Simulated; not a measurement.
# Twisted 2H-WTe2 bilayer, 38.21° (42 atoms): cost and accuracy of settings

One fixed geometry of twisted 2H-WTe2 bilayer, 38.21° (42 atoms) is solved on a ladder of settings. A setting counts as converged where the r.m.s. difference of forces stays under 1 % of the r.m.s. force.

Main program and level: unnamed code; Kohn-Sham DFT, PBE+D3(BJ), PAW (set soft_2, large core), plane waves.

Report form: the programs' logs are mostly left out.

### Step 1. The structure

The cell holds 42 atoms: 14 W and 28 Te. Cell: a = 9.313 Å, b = 9.313 Å, c = 24.910 Å, α = 90.0°, β = 90.0°, γ = 120.0°. It derives from Te2W (2H-WTe2). 2H-WTe2 (a = 3.52 Å) under 2H-WTe2 (a = 3.52 Å), bilayer, commensurate cell of 7 unit cells a layer, twist 38.21 deg; facing planes 3.67 Å apart; 14 Å of vacuum; layers as built, displaced by a Gaussian of 0.01 Å. Regions: layer 1, 21 atoms (7 W and 14 Te); layer 2, 21 atoms (7 W and 14 Te). Vacuum lies along c.

What the set-up can't give: Beside vacuum, support functions can miss their usual error bounds without a warning. Spin–orbit coupling is left out, which matters for the levels of the heavy elements.

### Step 2. Plane-wave single point

The first run fixes the reference, at a cutoff of 420 eV.

input.yaml

```yaml
crystal:
  lattice:
    - [9.313, 0.0, 0.0]
    - [-4.6565, 8.06529, 0.0]
    - [0.0, 0.0, 24.91]
  atoms:
    - { symbol: W, position: [0.19005, 0.23616, 0.35358] }
    - { symbol: Te, position: [0.23776, 0.04771, 0.42671] }
    - { symbol: Te, position: [0.23744, 0.0456, 0.28133] }
    - { symbol: W, position: [0.33391, 0.66781, 0.35335] }
    - { symbol: Te, position: [0.38302, 0.47679, 0.42671] }
    - { symbol: Te, position: [0.38102, 0.47673, 0.28054] }
    - { symbol: W, position: [0.47645, 0.09599, 0.35353] }
    - { symbol: Te, position: [0.52452, 0.90485, 0.42665] }
[... 30 atom lines left out ...]
    - { symbol: Te, position: [0.80886, 0.04705, 0.5735] }
    - { symbol: W, position: [0.90513, 0.52549, 0.64662] }
    - { symbol: Te, position: [0.95205, 0.76232, 0.71899] }
    - { symbol: Te, position: [0.95246, 0.76283, 0.57338] }
kpoints:
  mp_grid: { grid: [2, 2, 1] }
hamiltonian:
  xc: pbe
  dispersion: d3bj
  pseudopotentials: { kind: paw, core: large }
scf:
  occupations: { method: gaussian, width: 0.025 }
output:
  forces: true
  populations: intrinsic
  dos:
    method: { smearing: { sigma: 0.1 } }
    de: 0.1
    projected:
      site_lists:
        Te: [Te]
        W: [W]
        layer_1: [0, 1, 2, 3, 4, 5, 6, 7, 8, 9, 10, 11, 12, 13, 14, 15, 16, 17, 18, 19, 20]
        layer_2: [21, 22, 23, 24, 25, 26, 27, 28, 29, 30, 31, 32, 33, 34, 35, 36, 37, 38, 39, 40, 41]
  eigenvalues: true
  write_density: true
  write_potential: true
  volumetric_format: npy
```

On the command line:

```console
dft run input.yaml --threads 4 --pin off --max-ram 8192MiB --backend cpu --events-out ev --progress --plain --runs-dir out
```

Elapsed: 84 s, on 4 threads of Arm Neoverse V2, shared host; peak memory 6.4 GiB.

The program notes that potentials were chosen by core size, it cut back its work space to fit the memory limit and the exchange-correlation potential is rough where the density is thin.

The run gave:

| Item | Value |
| --- | --- |
| free energy | -283869.0873 eV |
| free energy per atom | -6758.7878 eV/atom |
| SCF cycles | 15 |
| r.m.s. force component | 0.2052 eV/Å |
| longest force | 0.6398 eV/Å |
| Fermi energy | 4.309 eV |
| gap (highest filled to lowest empty level) | 1.418 eV |
| potential in mid-vacuum, over the Fermi level | 4.151 eV |
| potential 4.5 Å over the upper face | 4.152 eV |
| potential 4.5 Å under the lower face | 4.15 eV |

The r.m.s. force component of 0.21 eV/Å sets the scale for the differences below.

### Step 3. Γ point alone

Dropping to Γ tests how far the cell itself samples the zone.

Edit input.yaml of step 2 so:

```diff
@@ -8,3 +8,3 @@
 kpoints:
-  mp_grid: { grid: [2, 2, 1] }
+  mp_grid: { grid: [1, 1, 1] }
 hamiltonian:
@@ -17,3 +17,3 @@
   forces: true
-  populations: intrinsic
+  populations: true
   dos:
@@ -28,4 +28 @@
   eigenvalues: true
-  write_density: true
-  write_potential: true
-  volumetric_format: npy
```

Elapsed: 17 s, on 4 threads; peak memory 1.7 GiB; 67 s of CPU time.

Forces differ from the reference by 70 meV/Å r.m.s., 34 % of their size, far over a tolerance of 1 %; the energy by -59 meV/atom and the gap by -0.0064 eV. The setting is coarser than the default on purpose.

### Step 4. Support functions low

With localised support functions most steps grow linearly with size, though the diagonalisation grows faster unless the density matrix is cut; this run measures error and cost at this size. The level low gives here a grid of 48×48×120 points and a radius of 4.43 Å.

This step: Kohn-Sham DFT, PBE+D3(BJ), PAW (set soft_2, large core), localised support functions (low).

input.yaml, the sections that differ from step 3:

```yaml
kpoints:
  mp_grid: { grid: [2, 2, 1] }
scf:
  occupations: { method: gaussian, width: 0.025 }
  eigensolver: { kind: { support_functions: { accuracy: low } } }
  mixing: { beta: 0.2 }
  max_iter: 150
output:
  forces: true
  eigenvalues: true
# crystal, hamiltonian: as in step 3
```

It took 2.7 min on 4 threads; peak memory 3.4 GiB.

The program notes that the band table was not solved further than the SCF left it and it switched symmetry off.

Keys that differ from the reference: support_functions.accuracy = "low", scf.max_iter = 150 and scf.mixing.beta = 0.2.

Forces differ from the reference by 3.2 meV/Å r.m.s., 1.6 % of their size, over a tolerance of 1 %; the energy by -2.1 meV/atom. It took 2.7 min and 17 cycles; the reference's time can't be set against it, since the two runs asked for unlike analyses.

### Step 5. Functional revPBE+D3(BJ)

This functional strengthens the gradient correction of exchange, which tends to weaken binding against PBE. Besides, the parameters of the dispersion term change with the functional.

This step: Kohn-Sham DFT, revPBE+D3(BJ), PAW (set soft_2, large core), plane waves.

input.yaml, the sections that differ from step 4:

```yaml
hamiltonian:
  xc: revpbe
  dispersion: d3bj
  pseudopotentials: { kind: paw, core: large }
scf:
  occupations: { method: gaussian, width: 0.025 }
output:
  forces: true
  populations: intrinsic
  dos:
    method: { smearing: { sigma: 0.15 } }
    de: 0.1
    projected:
      site_lists:
        Te: [Te]
        W: [W]
        layer_1: [0, 1, 2, 3, 4, 5, 6, 7, 8, 9, 10, 11, 12, 13, 14, 15, 16, 17, 18, 19, 20]
        layer_2: [21, 22, 23, 24, 25, 26, 27, 28, 29, 30, 31, 32, 33, 34, 35, 36, 37, 38, 39, 40, 41]
  eigenvalues: true
# crystal, kpoints: as in step 4
```

It took 74 s on 4 threads; peak memory 6.4 GiB; 4.8 min of CPU time.

Forces differ from the reference by 27 meV/Å r.m.s., 13 % of their size; the gap by +0.022 eV.

### Step 6. Cutoff 350 eV

A lower cutoff means fewer plane waves; the question is what that does to the forces. It goes from 420 to 350 eV.

This step: Kohn-Sham DFT, PBE+D3(BJ), PAW (set soft_2, large core), plane waves.

Edit input.yaml of step 5 so:

```diff
@@ -10,3 +10,3 @@
 hamiltonian:
-  xc: revpbe
+  xc: pbe
   dispersion: d3bj
@@ -19,3 +19,3 @@
   dos:
-    method: { smearing: { sigma: 0.15 } }
+    method: { smearing: { sigma: 0.08 } }
     de: 0.1
@@ -28 +28,3 @@
   eigenvalues: true
+basis:
+  ecutwfc: "350 eV"
```

Elapsed: 60 s, on 4 threads; peak memory 6.2 GiB; 3.8 min of CPU time.

The program notes that the cutoff lies under the one recommended for these potentials.

Forces differ from the reference by 1.1 meV/Å r.m.s., 0.55 % of their size, within a tolerance of 1 %; the energy by +4.3 meV/atom.

### Step 7. Isolated slab (cell lengthened by the program)

Periodic images along the normal couple through the vacuum; this run cuts them off.

Edit input.yaml of step 6 so:

```diff
@@ -7,2 +7,3 @@
     [... the 42 atom lines of step 2 ...]
+  periodic: [true, true, false]
 kpoints:
@@ -17,3 +18,3 @@
   forces: true
-  populations: intrinsic
+  populations: true
   dos:
@@ -28,3 +29,4 @@
   eigenvalues: true
-basis:
-  ecutwfc: "350 eV"
+  write_density: true
+  write_potential: true
+  volumetric_format: npy
```

Run time: 3 min. Hardware: 4 threads; peak memory 5.6 GiB; 11 min of CPU time.

The program notes that it set the height of the cell itself.

Forces differ from the reference by 0.23 meV/Å r.m.s., 0.11 % of their size; the energy by +1.1 meV/atom. It took 2.2 times the reference's time (shared host, so rough).

Numbers from this run:

```
free energy                                      : -283869.0410 eV
free energy per atom                             : -6758.7867 eV/atom
SCF cycles                                       : 16
r.m.s. force component                           : 0.2052 eV/Å
longest force                                    : 0.6393 eV/Å
Fermi energy                                     : -4.151 eV
gap (highest filled to lowest empty level) : 1.418 eV
potential 4.5 Å over the upper face              : 4.149 eV
potential 4.5 Å under the lower face             : 4.149 eV
spilling of the projection                       : 0.008982
```

Length of the force by element:

| element | coordination | atoms | mean length of the force (eV/Å) | spread | least | most |
| --- | --- | --- | --- | --- | --- | --- |
| Te | all | 28 | 0.277 | 0.123 | 0.0624 | 0.639 |
| W | all | 14 | 0.418 | 0.143 | 0.138 | 0.625 |

Löwdin charges by element (they lack the spilled electrons, 0.078 e an atom on average):

| element | coordination | atoms | mean charge (e) | spread | least | most |
| --- | --- | --- | --- | --- | --- | --- |
| Te | all | 28 | 0.0577 | 0.0076 | 0.0429 | 0.0795 |
| W | all | 14 | 0.118 | 0.0046 | 0.109 | 0.126 |

By region:

| region | atoms | mean length of the force (eV/Å) |
| --- | --- | --- |
| layer 1 | 21 | 0.282 |
| layer 2 | 21 | 0.366 |

States in the cell by windows of 0.5 eV, zero at the Fermi level; the larger projections on atomic orbitals stand beside the total:

| from (eV) | to (eV) | total | Te p | layer 2 | layer 1 | W d |
| --- | --- | --- | --- | --- | --- | --- |
| -10 | -7 | 0.0 | 0.0 | 0.0 | 0.0 | 0.0 |
| -7 | -6.5 | 2.4 | 1.7 | 1.2 | 1.2 | 0.3 |
| -6.5 | -6 | 3.0 | 2.0 | 1.5 | 1.5 | 0.4 |
| -6 | -5.5 | 12.2 | 7.9 | 6.0 | 6.1 | 2.2 |
| -5.5 | -5 | 19.4 | 12.5 | 9.6 | 9.6 | 4.9 |
| -5 | -4.5 | 10.8 | 7.4 | 5.3 | 5.3 | 2.0 |
| -4.5 | -4 | 20.6 | 13.0 | 10.2 | 10.2 | 5.3 |
| -4 | -3.5 | 13.1 | 8.5 | 6.4 | 6.5 | 3.7 |
| -3.5 | -3 | 18.4 | 10.8 | 9.1 | 9.1 | 6.5 |
| -3 | -2.5 | 18.1 | 9.9 | 8.9 | 8.9 | 7.4 |
| -2.5 | -2 | 24.4 | 13.6 | 12.0 | 12.1 | 9.7 |
| -2 | -1.5 | 19.0 | 10.3 | 9.3 | 9.2 | 7.6 |
| -1.5 | -1 | 20.6 | 8.5 | 10.0 | 10.1 | 11.3 |
| -1 | -0.5 | 14.0 | 5.3 | 6.9 | 6.8 | 7.9 |
| -0.5 | 0.5 | 0.0 | 0.0 | 0.0 | 0.0 | 0.0 |
| 0.5 | 1 | 8.4 | 2.0 | 4.0 | 4.0 | 5.6 |
| 1 | 1.5 | 22.8 | 5.4 | 11.0 | 11.1 | 15.7 |
| 1.5 | 2 | 32.0 | 10.3 | 15.0 | 15.1 | 18.3 |

The curve was stored every 0.10 eV, coarse against its broadening of 0.08 eV, so these counts are rough.

Between -26 and -10 eV lie 56 more states.

The stored curve holds about 252 of the 364 electrons; the rest, give or take the few that broadening carries across the Fermi level, lie in deeper levels below its range.

The levels nearest the highest filled one (over half full), pooled over k-points and spins:

| level less the highest filled one (eV) | occupation |
| --- | --- |
| -0.0638 | 2 |
| -0.0548 | 2 |
| -0.052 | 2 |
| -0.0498 | 2 |
| -0.0253 | 2 |
| 0 | 2 |
| 1.42 | 0 |
| 1.43 | 0 |
| 1.45 | 0 |
| 1.46 | 0 |
| 1.48 | 0 |
| 1.48 | 0 |

Planar average of the electrostatic potential energy along the normal, with the Fermi level as zero, after a running mean with a triangular window 4 Å wide at its base:

| height (Å) | potential energy (eV) |
| --- | --- |
| 0.0 | 4.15 |
| 1.3 | 4.15 |
| 2.6 | 4.15 |
| 3.9 | 4.04 |
| 5.1 | 2.04 |
| 6.6 | -4.12 |
| 7.9 | -8.45 |
| 9.1 | -9.35 |
| 10.4 | -6.76 |
| 11.7 | -1.61 |
| 13.0 | -0.97 |
| 14.3 | -5.95 |
| 15.6 | -9.10 |
| 16.8 | -8.83 |
| 18.3 | -4.47 |
| 19.6 | 1.29 |
| 20.8 | 3.95 |
| 22.1 | 4.15 |
| 23.4 | 4.15 |
| 24.7 | 4.15 |
| 26.0 | 4.15 |
| 27.3 | 4.15 |
| 28.7 | 4.15 |
| 30.0 | 4.15 |
| 31.3 | 4.15 |
| 32.5 | 4.15 |
| 33.8 | 4.15 |
| 35.1 | 4.15 |
| 36.4 | 4.15 |
| 37.7 | 4.15 |
| 39.0 | 4.15 |
| 40.4 | 4.15 |
| 41.7 | 4.15 |
| 43.0 | 4.15 |
| 44.2 | 4.15 |
| 45.5 | 4.15 |

### Step 8. Dispersion off

The dispersion term is taken out, to show its share in the forces. Such a term doesn't depend on the density, so the levels stay.

This step: Kohn-Sham DFT, PBE, PAW (set soft_2, large core), plane waves.

Edit input.yaml of step 7 so:

```diff
@@ -7,3 +7,2 @@
     [... the 42 atom lines of step 2 ...]
-  periodic: [true, true, false]
 kpoints:
@@ -12,3 +11,2 @@
   xc: pbe
-  dispersion: d3bj
   pseudopotentials: { kind: paw, core: large }
@@ -20,3 +18,3 @@
   dos:
-    method: { smearing: { sigma: 0.08 } }
+    method: { smearing: { sigma: 0.1 } }
     de: 0.1
@@ -29,4 +27 @@
   eigenvalues: true
-  write_density: true
-  write_potential: true
-  volumetric_format: npy
```

Run time: 75 s. Hardware: 4 threads; peak memory 6.4 GiB.

Forces differ from the reference by 52 meV/Å r.m.s., 25 % of their size.

### Step 9. The ladder side by side

Differences are against the plane-wave reference (Kohn-Sham DFT, PBE+D3(BJ), PAW (set soft_2, large core), plane waves), whose r.m.s. force component is 0.205 eV/Å. Energies are set beside the reference only for runs with its functional, potentials and electron count. Times are for 4 threads of Arm Neoverse V2, shared host. The reference's time includes the DOS and grids, which some other runs skip.

| run | Δ force, r.m.s. (meV/Å) | share of r.m.s. force (%) | Δ energy (meV/atom) | Δ gap (eV) | cycles | time | host memory (GiB) |
| --- | --- | --- | --- | --- | --- | --- | --- |
| reference | - | - | - | - | 15 | 84 s | 6.4 |
| Γ point alone | 69.7 | 33.9 | -58.9 | -0.0064 | 15 | 17 s | 1.7 |
| support functions low | 3.24 | 1.58 | -2.14 | -4.0e-4 | 17 | 2.7 min | 3.4 |
| functional revPBE+D3(BJ) | 27.5 | 13.4 | - | 0.0218 | 14 | 74 s | 6.4 |
| cutoff 350 eV | 1.13 | 0.553 | 4.29 | -2.0e-4 | 15 | 60 s | 6.2 |
| isolated slab (cell lengthened by the program) | 0.229 | 0.112 | 1.10 | 0 | 16 | 3 min | 5.6 |
| dispersion off | 51.9 | 25.3 | - | 0 | 15 | 75 s | 6.4 |

[end of part 1 of 2]

[Logs are printed without paths, hosts, clocks, repeated set-up lines and the standing remarks that a program may print on its own settings, such as how far it seeks lower states.]

[Hosts, paths, dates, database ids (printed as entryN), source tags and the programs' standing remarks are cut or masked in the printed files.]
